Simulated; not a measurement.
# SiC/Be2C/MgB2: a contact from a semiconductor to a metal, part 3 of 5

Wanted: barrier heights, local density of states and T(E) for SiC/Be2C/MgB2. The semiconductor is SiC zinc blende(111), undoped, with its far face capped by hydrogen, and the metal is MgB2 AlB2(0001), with Be2C fluorite(111) between them (whole trilayers). After relaxation the nearest pair at the metal is Mg–Be at 2.72 Å, at a slant. The common net has a side of 3.097 Å, which strains the semiconductor by +0.0 %, the layer between by +1.1 % and the metal by +0.9 %, against typed lattice constants near PBE's. The first steps treat the bulk crystals alone.

PBE DFT, plane waves, PAW files (the session's first sound run).

So far. Step 4 (Relaxation): The largest force component on a free atom ends at 0.029 eV/Å. At one or more of this run's solves the program warned of density in the dipole ramp over its bound, where dipole, forces and levels can be off.

## 5. The contact's transmission, atomic planes in the barrier 6, gap between the electrodes 7.94 Å

This step: PBE DFT, plane waves, PAW files; ballistic transmission by layer matching between semi-infinite leads.

System of this step: SiC/Be2C/MgB2. The cell holds 39 atoms: 9 C, 7 Si, 4 Be, 6 Mg, 12 B and 1 H. Its edges and angles: a = 3.097 Å, b = 3.097 Å, c = 57.977 Å, α = 90.0°, β = 90.0°, γ = 120.0°. Regions: left electrode, 14 atoms (7 C and 7 Si); barrier, 6 atoms (4 Be and 2 C); right electrode, 18 atoms (6 Mg and 12 B). Vacuum lies along c.

The semiconductor is one lead and the metal the other. The lead's open channels mark its band edges against the Fermi level.

The input, input.yaml:

```yaml
crystal:
  lattice:
    - [3.097, 0.0, 0.0]
    - [-1.5485, 2.6820806755, 0.0]
    - [0.0, 0.0, 57.9771752106]
  atoms:
    - { symbol: C, position: [0.66666667, 0.33333333, 0.1397101527] }
    - { symbol: Si, position: [0.0, 0.0, 0.15061288] }
    - { symbol: C, position: [0.0, 0.0, 0.183325117] }
    - { symbol: Si, position: [0.33333333, 0.66666667, 0.1942278444] }
    - { symbol: C, position: [0.33333333, 0.66666667, 0.2269400814] }
    - { symbol: Si, position: [0.66666667, 0.33333333, 0.2378428088] }
    - { symbol: C, position: [0.66666667, 0.33333333, 0.2705550458] }
    - { symbol: Si, position: [0.0, 0.0, 0.2814577731] }
    - { symbol: C, position: [0.0, 0.0, 0.3141700101] }
    - { symbol: Si, position: [0.33333333, 0.66666667, 0.3250727375] }
    - { symbol: C, position: [0.33333333, 0.66666667, 0.3577849745] }
    - { symbol: Si, position: [0.66666667, 0.33333333, 0.3686877019] }
    - { symbol: C, position: [0.66666667, 0.33333333, 0.401493298] }
    - { symbol: Si, position: [0.0, 0.0, 0.4121217919] }
    - { symbol: Be, position: [0.33333333, 0.66666667, 0.4519216079] }
    - { symbol: C, position: [0.66666667, 0.33333333, 0.4629103479] }
    - { symbol: Be, position: [0.0, 0.0, 0.4715822639] }
    - { symbol: Be, position: [0.66666667, 0.33333333, 0.4945209841] }
    - { symbol: C, position: [0.0, 0.0, 0.5066970465] }
    - { symbol: Be, position: [0.33333333, 0.66666667, 0.51382955] }
    - { symbol: Mg, position: [0.66666667, 0.33333333, 0.5490989221] }
    - { symbol: B, position: [0.0, 0.0, 0.5768190474] }
    - { symbol: B, position: [0.33333333, 0.66666667, 0.5759894968] }
    - { symbol: Mg, position: [0.66666667, 0.33333333, 0.6065358061] }
    - { symbol: B, position: [0.0, 0.0, 0.6368388089] }
    - { symbol: B, position: [0.33333333, 0.66666667, 0.6368388089] }
    - { symbol: Mg, position: [0.66666667, 0.33333333, 0.6671418116] }
    - { symbol: B, position: [0.0, 0.0, 0.6974448144] }
    - { symbol: B, position: [0.33333333, 0.66666667, 0.6974448144] }
    - { symbol: Mg, position: [0.66666667, 0.33333333, 0.7277478172] }
    - { symbol: B, position: [0.0, 0.0, 0.7580508199] }
    - { symbol: B, position: [0.33333333, 0.66666667, 0.7580508199] }
    - { symbol: Mg, position: [0.66666667, 0.33333333, 0.7883538227] }
    - { symbol: B, position: [0.0, 0.0, 0.8186568255] }
    - { symbol: B, position: [0.33333333, 0.66666667, 0.8186568255] }
    - { symbol: Mg, position: [0.66666667, 0.33333333, 0.8489598283] }
    - { symbol: B, position: [0.0, 0.0, 0.879262831] }
    - { symbol: B, position: [0.33333333, 0.66666667, 0.879262831] }
    - { symbol: H, position: [0.66666667, 0.33333333, 0.120737169] }
kpoints:
  mp_grid: { grid: [12, 12, 1] }
scf:
  occupations: { method: fermi_dirac, width: 0.1 }
  max_iter: 150
hamiltonian:
  xc: pbe
efield:
  axis: 3
  dipole_correction: true
output:
  transmission:
    kmesh: [18, 18]
    e_range: [-2.5, 2.5]
    de: 0.05
    leads: [[5, 7], [29, 32]]
  dos: { projected: true, e_range: [-6, 5], de: 0.05 }
  write_potential: true
  write_density: true
  volumetric_format: npy
  elf: true
```

The run is started by

```bash
$ dft run input.yaml --threads 4 --pin off --max-ram 16384MiB --backend cpu --events-out ev --progress --plain --runs-dir out
```

Numbers of over 12 decimals in the logs are rounded to 6 here.

Output:

```text
[...]
Crystal: 39 atoms, lattice volume = 481.582 Å³
Basis set: ecut = 420 eV, 9361 PW (Γ)
Bands: 124, of which v1, the nominal top of the filled ones, is band 85 counted from 1 (84 counted from 0)
Symmetry: 6 space group operations
[...]
k-points: 19 of 144 (time reversal used)
[...]
SCF iter   1: F=—  HF=-20512.350236 eV  |F-HF|=—  |Δ(HF+E_count)|=         —  Δρ=6.18e-3  dr2=3.36e1  ethr=1.77e-3  p=-0.208 e·Å  D=-7.83e-2 V/Å  ΔV_dip=4.54 eV  dr2_dipole=3.87e1  V_vac-E_F(+/−)=6.25/1.71 eV  ⟨swp⟩=9.3  Hψ=13224  notcnv=0  defer=302
[...]
SCF iter  13: F=-20512.126858 eV  HF=-20512.126858 eV  |F-HF|=6.85e-8  |Δ(HF+E_count)|=   6.51e-8  Δρ=3.35e-6  dr2=9.51e-8  ethr=5.92e-11  p=-0.121 e·Å  D=-4.55e-2 V/Å  ΔV_dip=2.64 eV  dr2_dipole=9.12e-9  V_vac-E_F(+/−)=5.89/3.25 eV  ⟨swp⟩=21.2  Hψ=15527  notcnv=0
[...]
SCF 1 converged in 13 iterations: F = -20512.126858 eV  dr2 = 9.51e-8
[...]
transmission: 174 of 1739 steps passed
transmission: 350 of 1739 steps passed
[...]
transmission: 1739 of 1739 steps passed
WARN: The output density's exchange-correlation potential varies sharply where the density is thin. Do not read a vacuum level from v_tot or v_xc, or from such a field of the output density. On a cell that repeats whose density bears no net charge and no dipole along the vacuum's axis use v_es (v_loc + v_h of the components); under efield.dipole_correction with no amplitude use v_es + v_field, which holds any externa [...]
SCF converged after 13 iterations
Free energy (F): -20512.126858 eV
[...]
Internal energy: -20511.916164 eV  (E = F + TS)
E sigma→0 (E₀):  -20512.021511 eV
Entropy (-TS):   -0.210693 eV (-5.402 meV/atom)
Fermi energy:    6.260365 eV
Dipole field:    D = -0.045563 V/Å  (p = -0.121261 e·Å, saw-weighted, corrected)
Work function:   Φ+ = 5.8889 eV (in doubt: plateau slope 1.4e-2 eV/Å)   Φ− = 3.2487 eV
[...]
--- Band table (eV; the first three rows and the last of 19) ---
  k-point 0: bands = [... 81 lower, 6.9467, 6.9467, 7.5215, 7.5215, 7.6610, 8.7259, 8.8182, 9.9951, ... 35 higher]
  k-point 1: bands = [... 81 lower, 6.5442, 6.6545, 6.9908, 7.2652, 7.6346, 8.8090, 8.9410, 10.0513, ... 35 higher]
  k-point 2: bands = [... 81 lower, 5.9108, 6.0155, 6.3494, 6.6873, 7.4960, 9.0780, 9.2896, 10.0916, ... 35 higher]
  k-point 18: bands = [... 81 lower, 4.8473, 5.3727, 5.5936, 6.1555, 6.2340, 6.5290, 7.0408, 7.4494, ... 35 higher]
--- Transmission ---
  basis      : 73 plane waves across, 47 finite elements along
  points     : 37, standing for a mesh of 18 x 18
  energies   : 101 from -2.500000 to 2.500000 eV about the Fermi level, 0.050000 eV apart; the leads are filled to 0.000000 eV, and channels, transmission and decay are at 0.000000 eV
  crystal 0  : C1Si1, at the sites [5, 7], period 2.5287 Å, over 16.44 Å; its Hamiltonian steps by up to 7.7 meV
    offset         : up to 0.0000 Å between an atom of the period and one for which it stands
    channels       : 0.000000e0 a spin
    conductance    : none, the energies end too early or step too widely for 300 K: set another output.transmission.e_range or a lower de, or, where they end at an eighth of basis.ecutwfc, a higher one
    slowest decay  : 0.1654 /Å at (0.5000, 0.0000)
  crystal 1  : Mg1B2, at the sites [29, 32], period 3.5138 Å, over 17.57 Å; its Hamiltonian steps by up to 62.0 meV: too much for a lead, lay more layers or, if its atoms are ordered, name the step of that order
[...]
channels       : 7.901235e-1 a spin
[...]
slowest decay  : 0.1138 /Å at (0.3333, 0.1111)
  junction   : crystal 0 to crystal 1, 16.95 to 41.89 Å
    transmission   : 0.000000e0 a spin
[...]
```

Elapsed: 2.1 min, on 4 threads of Arm Neoverse V2, shared host; peak memory 2.3 GiB.

The column dr2 measures how far the density is from self-consistency, as an energy; F and HF (Harris–Foulkes) agree once it is small.

Numbers from this step:

* free energy: -20512.1269 eV
* Fermi energy: 6.260 eV
* level to which the leads are filled: 0 eV from the Fermi level
* transmission at the Fermi level (a spin, zone mean): 0
* channels of the lower lead: 0
* channels of the upper lead: 0.7901
* potential step in the lower lead: 7.7 meV
* potential step in the upper lead: 62 meV

One spin. The transmission, zone mean by energy, zero at the Fermi level:

energy (eV), transmission, zone mean and a bar:
```
   -2.400      0.357 #############################
   -2.350      0.374 ##############################
   -2.200      0.353 ############################
   -2.000      0.191 ###############
   -1.800      0.051 ####
   -1.600      0.009 #
   -1.400      0.000 
   -1.200      0.000 
   -1.000      0.000 
   -0.800      0.000 
   -0.600      0.000 
   -0.400      0.000 
   -0.200      0.000 
    0.000      0.000 
    0.200      0.000 
    0.400      0.000 
    0.600      0.003 
    0.800      0.010 #
    1.000      0.020 ##
    1.200      0.025 ##
    1.400      0.026 ##
    1.600      0.025 ##
    1.800      0.022 ##
    2.000      0.021 ##
    2.200      0.028 ##
    2.400      0.040 ###
```

One spin. The open channels, zone mean by energy, zero at the Fermi level:

| energy (eV) | lower lead | upper lead |
| --- | --- | --- |
| -2.50 | 1.52 | 1.01 |
| -2.35 | 1.37 | 1.03 |
| -2.25 | 1.35 | 1.03 |
| -2.10 | 1.21 | 1.02 |
| -1.95 | 0.972 | 1.01 |
| -1.80 | 0.75 | 0.966 |
| -1.70 | 0.657 | 0.910 |
| -1.55 | 0.509 | 0.855 |
| -1.40 | 0.435 | 0.781 |
| -1.30 | 0.306 | 0.799 |
| -1.15 | 0.157 | 0.827 |
| -1.00 | 0.0648 | 0.827 |
| -0.90 | 0 | 0.846 |
| -0.75 | 0 | 0.920 |
| -0.60 | 0 | 0.790 |
| -0.45 | 0 | 0.827 |
| -0.35 | 0 | 0.864 |
| -0.20 | 0 | 0.827 |
| -0.05 | 0 | 0.790 |
| 0.00 | 0 | 0.790 |
| 0.05 | 0 | 0.772 |
| 0.20 | 0 | 0.753 |
| 0.35 | 0 | 0.651 |
| 0.45 | 0.00926 | 0.657 |
| 0.60 | 0.0278 | 0.639 |
| 0.75 | 0.0648 | 0.596 |
| 0.90 | 0.120 | 0.596 |
| 1.00 | 0.120 | 0.577 |
| 1.15 | 0.176 | 0.577 |
| 1.30 | 0.176 | 0.596 |
| 1.40 | 0.213 | 0.596 |
| 1.55 | 0.306 | 0.596 |
| 1.70 | 0.306 | 0.633 |
| 1.80 | 0.343 | 0.636 |
| 1.95 | 0.361 | 0.698 |
| 2.10 | 0.472 | 0.716 |
| 2.25 | 0.528 | 0.772 |
| 2.35 | 0.528 | 0.772 |
| 2.50 | 0.602 | 0.827 |

Projected DOS an atom over height of the atomic layer and energy from the Fermi level. Layers: H C Si C Si C Si C Si C Si C Si C Si Be C Be Be BeC Mg B2 Mg B2 Mg B2 Mg B2 Mg B2 Mg B2; projections on atoms miss part of the total, and the computed bands can run out at the top of the range; a column is the mean of 2 neighbouring layers, the last of those left over.

Ten even steps from '_' (0.000 states/eV) to '@' (0.654 states/eV), each cell a mean:
```
::++==========::....--::::..::..
--++==========::__..::::::::::..
::--==++======::____....::..::::
::::::::::::::::____--..........
..::::::::::::::____....::::....
__..........::--____........__..
____............____..____..____
______________......::..........
__________________..--........--
____________..--____::..::::::::
____________..##..__--::--::::--
______________==..__----------==
::....::....____::__--==----::==
--==++++====--__==..------------
++##%%%%####**..%%::========++==
++%%%%##%%%%**::@@::==--==------
==@@##%%##%%##::**::==--------::
==%%##%%%%%%%%::++--==--------::
++##%%######%%::**==----------::
++++**++++****::**==--::::::--..
++==++++++++**::==::--::::::::::
**==++++++++++::++--::::::::::::
```
Columns: height of the atomic layer (Å) from 7.55 to 50.1 (not evenly spaced); rows upwards: energy from the Fermi level (eV) from -6 to 5.

ELF in the ca plane at fractional y = 0.333, with atoms of C and Si and Be and Mg and H within 0.2 Å of it. It is the smooth field of the valence electrons, not physical close to the nuclei.

Ten even steps from '0' (0.00 × 1e-1) to '9' (9.95 × 1e-1), each cell a mean:
```
00000000000000013677668874113454212577535678
00000000000000037999964674000111001332148864
00000000000000148999950363000000001212348840
00000000000000037999865774000111001343247865
00000000000000002566568874113554212577534568
00000000000000000001236653346887424577621246
00000000000000000000023432457898434566520023
00000000000000000011246753246787323577631246
```
Columns run along c (16.0 Å, from fractional 0.00 to 0.28 of the cell), rows up along a (3.1 Å). Atoms in or near the plane, at fractional coordinates: C at (0.14, 0.67), Si at (0.24, 0.67), C at (0.27, 0.67), H at (0.12, 0.67).

Electrostatic potential energy in the ca plane at fractional y = 0.333, with atoms of C and Si and Be and Mg and H within 0.2 Å of it. With pseudopotentials it is smooth inside the atoms' cores, unlike the true potential.

Ten even steps from '0' (-62 eV) to '9' (9 eV), each cell a mean:
```
88899999998889988899999877899999877899999987
52489999984158854589998621489999721489999851
20179999971027742479998400289998600279999840
63589999985368864689998622589999731489999862
98899999999899988899999877899999887899999987
99888999999999999999999999999999999999999999
99878999999999999988999999999899999999889999
99888999999999999999999999999999999999999999
```
Columns run along c (16.0 Å, from fractional 0.39 to 0.67 of the cell; values clipped at the 3rd and 97th percentile), rows up along a (3.1 Å). Atoms in or near the plane, at fractional coordinates: C at (0.40, 0.67), C at (0.46, 0.67), Be at (0.49, 0.67), Mg at (0.55, 0.67), Mg at (0.61, 0.67), Mg at (0.67, 0.67).

Valence density in the ca plane at fractional y = 0.333, with atoms of C and Si and Be and Mg and H within 0.2 Å of it. It is the smooth field of the valence electrons, not physical close to the nuclei.

Ten steps, logarithmic in the rise over the least value, from '0' (0 e/Å³) to '9' (24 e/Å³), each cell a mean:
```
00001232211111100001211111101210111100221011
00012343211011000037850000027861000003774000
00012444321000000049971000038972000005996100
00012343211011000026740000016751000003773000
00001222111111100001111111101110111100110011
00001111100122210000001222100001122210000122
00000111000122210000011222110001222210000122
00001111100122210000001222100001122210000112
```
Columns run along c (16.0 Å, from fractional 0.42 to 0.70 of the cell), rows up along a (3.1 Å). Atoms in or near the plane, at fractional coordinates: C at (0.46, 0.67), Be at (0.49, 0.67), Mg at (0.55, 0.67), Mg at (0.61, 0.67), Mg at (0.67, 0.67).

The semiconductor's channels close between -1.00 and +0.45 eV. In the worse lead the potential repeats within 62 meV, which the program flags as too much for a lead, so the metal lead, which has this step, is on the short side. At one or more of this run's solves the program warned of density in the dipole ramp over its bound, where dipole, forces and levels can be off.

(Continued in part 4 of 5.)

[Logs are printed without paths, hosts, clocks, repeated set-up lines and the standing remarks that a program may print on its own settings, such as how far it seeks lower states.]

[Hosts, paths, dates, database ids (printed as entryN), source tags and the programs' standing remarks are cut or masked in the printed files.]
